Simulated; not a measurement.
# SiC/BP/Cd: a contact from a semiconductor to a metal

Is SiC/BP/Cd a contact for electrons or for holes? The semiconductor is SiC zinc blende(111), undoped, with its far face capped by hydrogen, and the metal is Cd hcp(0001), with BP zinc blende(111) between them (whole bilayers). After relaxation the nearest pair at the metal is Cd–B at 2.79 Å, at a slant. The common net has a side of 3.097 Å, which strains the semiconductor by +0.0 %, the layer between by -3.7 % and the metal by +2.2 %, against typed lattice constants near PBE's. The first steps treat the bulk crystals alone.

Method: PBE DFT, plane waves, PAW files, in the first sound run; inputs show where later runs differ.

Most raw output is cut from this account.

**1. The starting structure**

It takes space group F-43m (No. 216, cubic). Conventional cell: a = 4.380 Å, b = 4.380 Å, c = 4.380 Å, α = 90.00°, β = 90.00°, γ = 90.00°. Nearest to Si lie 4 C at 1.90 Å. Nearest to C lie 4 Si at 1.90 Å. Farther neighbours are not listed.

**2. Layer spacing of the electrode, 6 atoms, electrode SiC zinc blende(111)**

The electrode is held to the junction's net and relaxed along the normal; its spacing is used for the ideal lead layers.

input.yaml reads:

```yaml
crystal:
  lattice:
    - [3.097, 0.0, 0.0]
    - [-1.5485, 2.6820806755, 0.0]
    - [0.0, 0.0, 7.5866014998]
  atoms:
    - { symbol: Si, position: [0.0, 0.0, 0.0] }
    - { symbol: C, position: [0.0, 0.0, 0.25] }
    - { symbol: Si, position: [0.3333333333, 0.6666666667, 0.3333333333] }
    - { symbol: C, position: [0.3333333333, 0.6666666667, 0.5833333333] }
    - { symbol: Si, position: [0.6666666667, 0.3333333333, 0.6666666667] }
    - { symbol: C, position: [0.6666666667, 0.3333333333, 0.9166666667] }
kpoints:
  mp_grid: { grid: [12, 12, 4] }
scf:
  occupations: { method: fermi_dirac, width: 0.1 }
  max_iter: 150
hamiltonian:
  xc: pbe
relax:
  f_tol: 0.01
  max_steps: 40
  cell: { fix: [a, b, angles] }
```

On the command line:

```bash
$ dft run input.yaml --threads 4 --pin off --max-ram 16384MiB --backend cpu --events-out ev --progress --plain --runs-dir out
```

Run time: 6.9 s. Hardware: 4 threads of Arm Neoverse V1, shared host; peak memory 0.43 GiB.

Little changed from the start: no atom moved by 0.005 Å and no cell edge by 0.1 %.

Numbers from this step:

* free energy: -2661.4807 eV
* Fermi energy: 10.07 eV
* pressure: -0.01165 GPa

**3. Layer spacing of the electrode, 2 atoms, electrode Cd hcp(0001)**

System of this step: Cd. It takes space group P6_3/mmc (No. 194, hexagonal). Conventional cell: a = 3.097 Å, b = 3.097 Å, c = 5.612 Å, α = 90.00°, β = 90.00°, γ = 120.00°. Nearest to Cd lie 12 Cd at 3.10 to 3.33 Å.

input.yaml, the sections that differ from step 2:

```yaml
crystal:
  lattice:
    - [3.097, 0.0, 0.0]
    - [-1.5485, 2.6820806755, 0.0]
    - [0.0, 0.0, 5.6117722772]
  atoms:
    - { symbol: Cd, position: [0.0, 0.0, 0.0] }
    - { symbol: Cd, position: [0.3333333333, 0.6666666667, 0.5] }
kpoints:
  mp_grid: { grid: [12, 12, 6] }
# scf, hamiltonian, relax: as in step 2
```

Run time: 5.6 s. Hardware: 4 threads; peak memory 0.38 GiB.

Relaxation path:

```
step  energy less that of the first step (eV)  largest force component (eV/Å)  pressure (GPa)  volume (Å³)
   1                                   0.0000                          0.0000           -0.82        46.61
   2                                  -0.0008                          0.0000           -1.01        46.88
   3                                   0.0009                          0.0000           -2.15        48.68
   4                                  -0.0019                          0.0000           -1.48        47.56
   5                                  -0.0019                          0.0000           -1.57        47.69
  6*                                  -0.0023                          0.0000           -1.57        47.69
```

Relaxation steps marked * repeat the geometry before them on a plane-wave basis chosen anew for their cell, so energy and pressure can jump there. Relaxation step 3 was tried and not accepted.

Forces are held to the 24 operations that the run works with; a distortion that breaks them can't arise in this run.

```
conventional cell, symmetrised  before  after  change
                         a (Å)   3.097  3.097  -0.0 %
                         b (Å)   3.097  3.097  -0.0 %
                         c (Å)   5.612  5.742  +2.3 %
              volume (Å³/atom)   23.31  23.85  +2.3 %
```

Final coordinates:

```cif
data_structure
_symmetry_space_group_name_H-M 'P 1'
_symmetry_Int_Tables_number 1
_cell_length_a 3.0970
_cell_length_b 3.0970
_cell_length_c 5.7417
_cell_angle_alpha 90.000
_cell_angle_beta 90.000
_cell_angle_gamma 120.000
_cell_volume 47.69
loop_
_atom_site_label
_atom_site_type_symbol
_atom_site_fract_x
_atom_site_fract_y
_atom_site_fract_z
_atom_site_occupancy
Cd1 Cd 0.00000 0.00000 0.00000 1
Cd2 Cd 0.33333 0.66667 0.50000 1
```

This step gave:

```
free energy  : -16508.8974 eV
Fermi energy : 12.96 eV
pressure     : -1.569 GPa
```

**4. Relaxing the interfaces**

System of this step: SiC/BP/Cd. The cell holds 18 atoms: 3 C, 3 Si, 3 P, 3 B, 5 Cd and 1 H. Its edges and angles: a = 3.097 Å, b = 3.097 Å, c = 42.703 Å, α = 90.0°, β = 90.0°, γ = 120.0°. Vacuum lies along c.

The bonds at the contact set its dipole, and with it the barrier heights, so the interface is relaxed first in a short slab. The dipole correction removes the field between the unlike outer faces.

input.yaml reads:

```yaml
crystal:
  lattice:
    - [3.097, 0.0, 0.0]
    - [-1.5485, 2.6820806755, 0.0]
    - [0.0, 0.0, 42.7027776715]
  atoms:
    - { symbol: C, position: [0.0, 0.0, 0.1873414433] }
    - { symbol: Si, position: [0.33333333, 0.66666667, 0.202146494] }
    - { symbol: C, position: [0.33333333, 0.66666667, 0.2465616464] }
    - { symbol: Si, position: [0.66666667, 0.33333333, 0.2613666971] }
    - { symbol: C, position: [0.66666667, 0.33333333, 0.3057818495] }
    - { symbol: Si, position: [0.0, 0.0, 0.3205869002] }
    - { symbol: P, position: [0.0, 0.0, 0.3728083275] }
    - { symbol: B, position: [0.33333333, 0.66666667, 0.3885902131] }
    - { symbol: P, position: [0.33333333, 0.66666667, 0.4359358696] }
    - { symbol: B, position: [0.66666667, 0.33333333, 0.4517177551] }
    - { symbol: P, position: [0.66666667, 0.33333333, 0.4990634117] }
    - { symbol: B, position: [0.0, 0.0, 0.5148452972] }
    - { symbol: Cd, position: [0.33333333, 0.66666667, 0.5498291773] }
    - { symbol: Cd, position: [0.66666667, 0.33333333, 0.6155365222] }
    - { symbol: Cd, position: [0.33333333, 0.66666667, 0.681243867] }
    - { symbol: Cd, position: [0.66666667, 0.33333333, 0.7469512119] }
    - { symbol: Cd, position: [0.33333333, 0.66666667, 0.8126585567] }
    - { symbol: H, position: [0.0, 0.0, 0.1615819948] }
kpoints:
  mp_grid: { grid: [8, 8, 1] }
scf:
  occupations: { method: fermi_dirac, width: 0.1 }
  max_iter: 150
hamiltonian:
  xc: pbe
efield:
  axis: 3
  dipole_correction: true
relax:
  f_tol: 0.04
  max_steps: 60
output:
  forces: true
```

Wall time 37 s (4 threads); peak memory 1.1 GiB; 2.4 min of CPU time.

Relaxation path:

```
step  energy less that of the first step (eV)  largest force component (eV/Å)
   1                                   0.0000                          4.0540
   2                                  -0.7662                          1.6401
   3                                  -1.0284                          0.5284
   4                                  -1.0860                          0.0900
   5                                  -1.0867                          0.0103
```

Forces are held to the 6 operations that the run works with; a distortion that breaks them can't arise in this run.

The atoms that moved most (Å):

```
atom     dx     dy      dz  length
Cd13  0.000  0.000   0.524   0.524
Cd14  0.000  0.000   0.292   0.292
Cd17  0.000  0.000  -0.216   0.216
Cd16  0.000  0.000  -0.165   0.165
 B12  0.000  0.000  -0.118   0.118
 P11  0.000  0.000  -0.085   0.085
 Si6  0.000  0.000  -0.063   0.063
Cd15  0.000  0.000   0.047   0.047
```

Numbers from this step:

- free energy: -46685.3697 eV
- Fermi energy: 7.553 eV

The largest force component on a free atom ends at 0.010 eV/Å. At one or more of this run's solves the program warned of density in the dipole ramp over its bound, where dipole, forces and levels can be off.

**5. T(E) from the semiconductor into the metal, atomic planes in the barrier 4, gap between the electrodes 7.72 Å**

This step: PBE DFT, plane waves, PAW files; ballistic transmission by layer matching between semi-infinite leads.

System of this step: SiC/BP/Cd. The cell holds 31 atoms: 7 C, 7 Si, 2 P, 2 B, 12 Cd and 1 H. Cell: a = 3.097 Å, b = 3.097 Å, c = 69.582 Å, α = 90.0°, β = 90.0°, γ = 120.0°. Regions: left electrode, 14 atoms (7 C and 7 Si); barrier, 4 atoms (2 P and 2 B); right electrode, 12 atoms (12 Cd). Vacuum lies along c.

The semiconductor is one lead and the metal the other. The lead's open channels mark its band edges against the Fermi level.

input.yaml reads:

```yaml
crystal:
  lattice:
    - [3.097, 0.0, 0.0]
    - [-1.5485, 2.6820806755, 0.0]
    - [0.0, 0.0, 69.5819214708]
  atoms:
    - { symbol: C, position: [0.66666667, 0.33333333, 0.1164095476] }
    - { symbol: Si, position: [0.0, 0.0, 0.1254939379] }
    - { symbol: C, position: [0.0, 0.0, 0.1527504876] }
    - { symbol: Si, position: [0.33333333, 0.66666667, 0.1618348779] }
    - { symbol: C, position: [0.33333333, 0.66666667, 0.1890914275] }
    - { symbol: Si, position: [0.66666667, 0.33333333, 0.1981758179] }
    - { symbol: C, position: [0.66666667, 0.33333333, 0.2254323675] }
    - { symbol: Si, position: [0.0, 0.0, 0.2345167578] }
[... 19 atom lines left out ...]
    - { symbol: Cd, position: [0.33333333, 0.66666667, 0.8168813743] }
    - { symbol: Cd, position: [0.0, 0.0, 0.8581402653] }
    - { symbol: Cd, position: [0.33333333, 0.66666667, 0.8993991564] }
    - { symbol: H, position: [0.66666667, 0.33333333, 0.1006008436] }
kpoints:
  mp_grid: { grid: [12, 12, 1] }
scf:
  occupations: { method: fermi_dirac, width: 0.1 }
  max_iter: 150
hamiltonian:
  xc: pbe
efield:
  axis: 3
  dipole_correction: true
output:
  transmission:
    kmesh: [18, 18]
    e_range: [-2.5, 2.5]
    de: 0.05
    leads: [[5, 7], [24, 26]]
  dos: { projected: true, e_range: [-6, 5], de: 0.05 }
  write_potential: true
  write_density: true
  volumetric_format: npy
  elf: true
```

Run time: 3.9 min. Hardware: 4 threads; peak memory 3.7 GiB.

Numbers from this step:

- free energy: -107102.8597 eV
- Fermi energy: 9.472 eV
- level to which the leads are filled: 0 eV from the Fermi level
- transmission at the Fermi level (a spin, zone mean): 0.001965
- channels of the lower lead: 0.02778
- channels of the upper lead: 0.7562
- potential step in the lower lead: 122.8 meV
- potential step in the upper lead: 8.2 meV

One spin. The transmission, zone mean by energy, zero at the Fermi level:

```
energy (eV)  transmission, zone mean
     -2.400                    0.129
     -2.200                   0.0821
     -2.000                   0.0526
     -1.800                   0.0282
     -1.600                   0.0190
     -1.400                        0
     -1.200                        0
     -1.000                        0
     -0.800                        0
     -0.600                        0
     -0.400                        0
     -0.200                        0
      0.000                  0.00196
      0.200                   0.0146
      0.400                   0.0173
      0.600                   0.0326
      0.800                   0.0648
      1.000                   0.0777
      1.200                    0.108
      1.400                    0.125
      1.600                    0.190
      1.800                    0.205
      2.000                    0.296
      2.200                    0.292
      2.400                    0.409
```

One spin. Open channels, zone mean against energy, zero at the Fermi level:

```
energy (eV)  lower lead  upper lead
     -2.400       0.861       0.744
     -2.200       0.620       0.744
     -2.000       0.435       0.790
     -1.800       0.287       0.781
     -1.600       0.120       0.799
     -1.400           0       0.762
     -1.200           0       0.818
     -1.000           0       0.762
     -0.800           0       0.781
     -0.600           0       0.762
     -0.400           0       0.688
     -0.200           0       0.664
      0.000      0.0278       0.756
      0.200      0.0648       0.904
      0.400       0.120       0.892
      0.600       0.176       0.855
      0.800       0.213        1.11
      1.000       0.306        1.06
      1.200       0.343        1.13
      1.400       0.361        1.17
      1.600       0.472        1.13
      1.800       0.528        1.30
      2.000       0.602        1.23
      2.200       0.639        1.29
      2.400       0.843        1.35
```

Transmission over k1 and k2. At 0.0000 eV from the Fermi level.

Ten even steps from '0' (0.000) to '9' (0.212):
```
000000000000000000
000000000000000000
000000000000000000
000000000000000000
000000000000000000
000000000000000000
000000000000000000
000000000000000000
900000000000000000
000000000000000000
000000000000000000
000000000000000000
000000000000000000
000000000000000000
000000000000000000
000000000000000000
000000000000000000
900000000900000000
```
Columns: k1 (b1) from -0.5 to 0.444; rows upwards: k2 (b2) from -0.5 to 0.444.

Projected DOS an atom over height of the atomic layer and energy from the Fermi level. Layers: H C Si C Si C Si C Si C Si C Si C Si P B P B Cd Cd Cd Cd Cd Cd Cd Cd Cd Cd Cd Cd; projections on atoms miss part of the total, and the computed bands can run out at the top of the range; a column is the mean of 2 neighbouring layers, the last of those left over.

Ten even steps from '0' (0.000 states/eV) to '9' (0.629 states/eV), each cell a mean:
```
2543444863000000
2544444763000000
2544445753000000
2445555863000000
2222234542100000
1222223642111111
0111112322211111
0011112313222122
0000001113232222
0000001103223222
0000000002111111
0000000013222222
0000000013222223
2222100135333333
4555431245333334
5777663355234444
5988886564344444
5978888664333334
5988887774233334
5787889774334433
5566678674332323
6455567664223233
```
Columns: height of the atomic layer (Å) from 7.55 to 62.6 (not evenly spaced); rows upwards: energy from the Fermi level (eV) from -6 to 5.

Valence density in the ca plane at fractional y = 0.667, with atoms of Si and C and B and P and Cd within 0.2 Å of it. It is the smooth field of the valence electrons, not physical close to the nuclei.

Ten steps, logarithmic in the rise over the least value, from '0' (0 e/Å³) to '9' (21 e/Å³), each cell a mean:
```
21100011111122321111122110001221111233100001
21100011111123321111122110001221111233100001
22111122210112221001122211112221101122100122
21122333210001110000123322222332100011001357
10123444310000000000122233331122000000001489
10123444310000000000122233331122000000001589
21122344310000100000123322222332100010001367
22111122210011211001122211112221101121100123
```
Columns run along c (16.0 Å, from fractional 0.27 to 0.50 of the cell), rows up along a (3.1 Å). Atoms in or near the plane, at fractional coordinates: Si at (0.27, 0.33), C at (0.30, 0.33), B at (0.39, 0.33), P at (0.41, 0.33), Cd at (0.49, 0.33).

ELF in the ca plane at fractional y = 0.667, with atoms of Si and C and B and P and Cd within 0.2 Å of it. It is the smooth field of the valence electrons, not physical close to the nuclei.

Ten even steps from '0' (0.03) to '9' (0.92), each cell a mean:
```
57999534556763102566542122211221112211222211
57999644556763002466542122211222112211222211
25787422358875335788632112112212221111122111
01233210147865776578631111122224543122212221
00000000024203896003520011222236874222222221
00000000024203996003420012222236874222222221
01222100147755787468621111122224553122222221
24676422358875345788631112112212221111122111
```
Columns run along c (16.0 Å, from fractional 0.32 to 0.55 of the cell), rows up along a (3.1 Å). Atoms in or near the plane, at fractional coordinates: B at (0.39, 0.33), P at (0.41, 0.33), Cd at (0.49, 0.33).

Electrostatic potential energy in the ca plane at fractional y = 0.667, with atoms of Si and C and B and P and Cd within 0.2 Å of it. With pseudopotentials it is smooth inside the atoms' cores, unlike the true potential.

Values in eV, 5 rows by 16 columns, each cell a mean:
```
  9   7  10   8  -1   7   1   3   6   0  10  10   7   9  -3   5
  9   4   5   7   2   8   4   5   8   3   9   5   4  10   2   7
  9 -24 -19 -17  -5  11  10   9  10 -12 -10 -26 -20  10  10  10
  8 -32 -27 -28 -11  11  10  10  10 -21 -18 -34 -27  10  10  10
  9  -3  -2   4   4  10   7   7   9   2   5  -3  -1  10   5   9
```
Columns run along c (16.0 Å, from fractional 0.24 to 0.47 of the cell; values clipped at the 3rd and 97th percentile), rows up along a (3.1 Å). Atoms in or near the plane, at fractional coordinates: Si at (0.27, 0.33), C at (0.30, 0.33), B at (0.39, 0.33), P at (0.41, 0.33).

The semiconductor's channels close between -1.55 and -0.10 eV. In the worse lead the potential repeats within 123 meV, which the program flags as too much for a lead, so a field runs through the lead, as a polar stacking gives, or the lead is short. At one or more of this run's solves the program warned of density in the dipole ramp over its bound, where dipole, forces and levels can be off.

(Part 1 of 3 ends here.)

[Logs are printed without paths, hosts, clocks, repeated set-up lines and the standing remarks that a program may print on its own settings, such as how far it seeks lower states.]

[Hosts, paths, dates, database ids (printed as entryN), source tags and the programs' standing remarks are cut or masked in the printed files.]
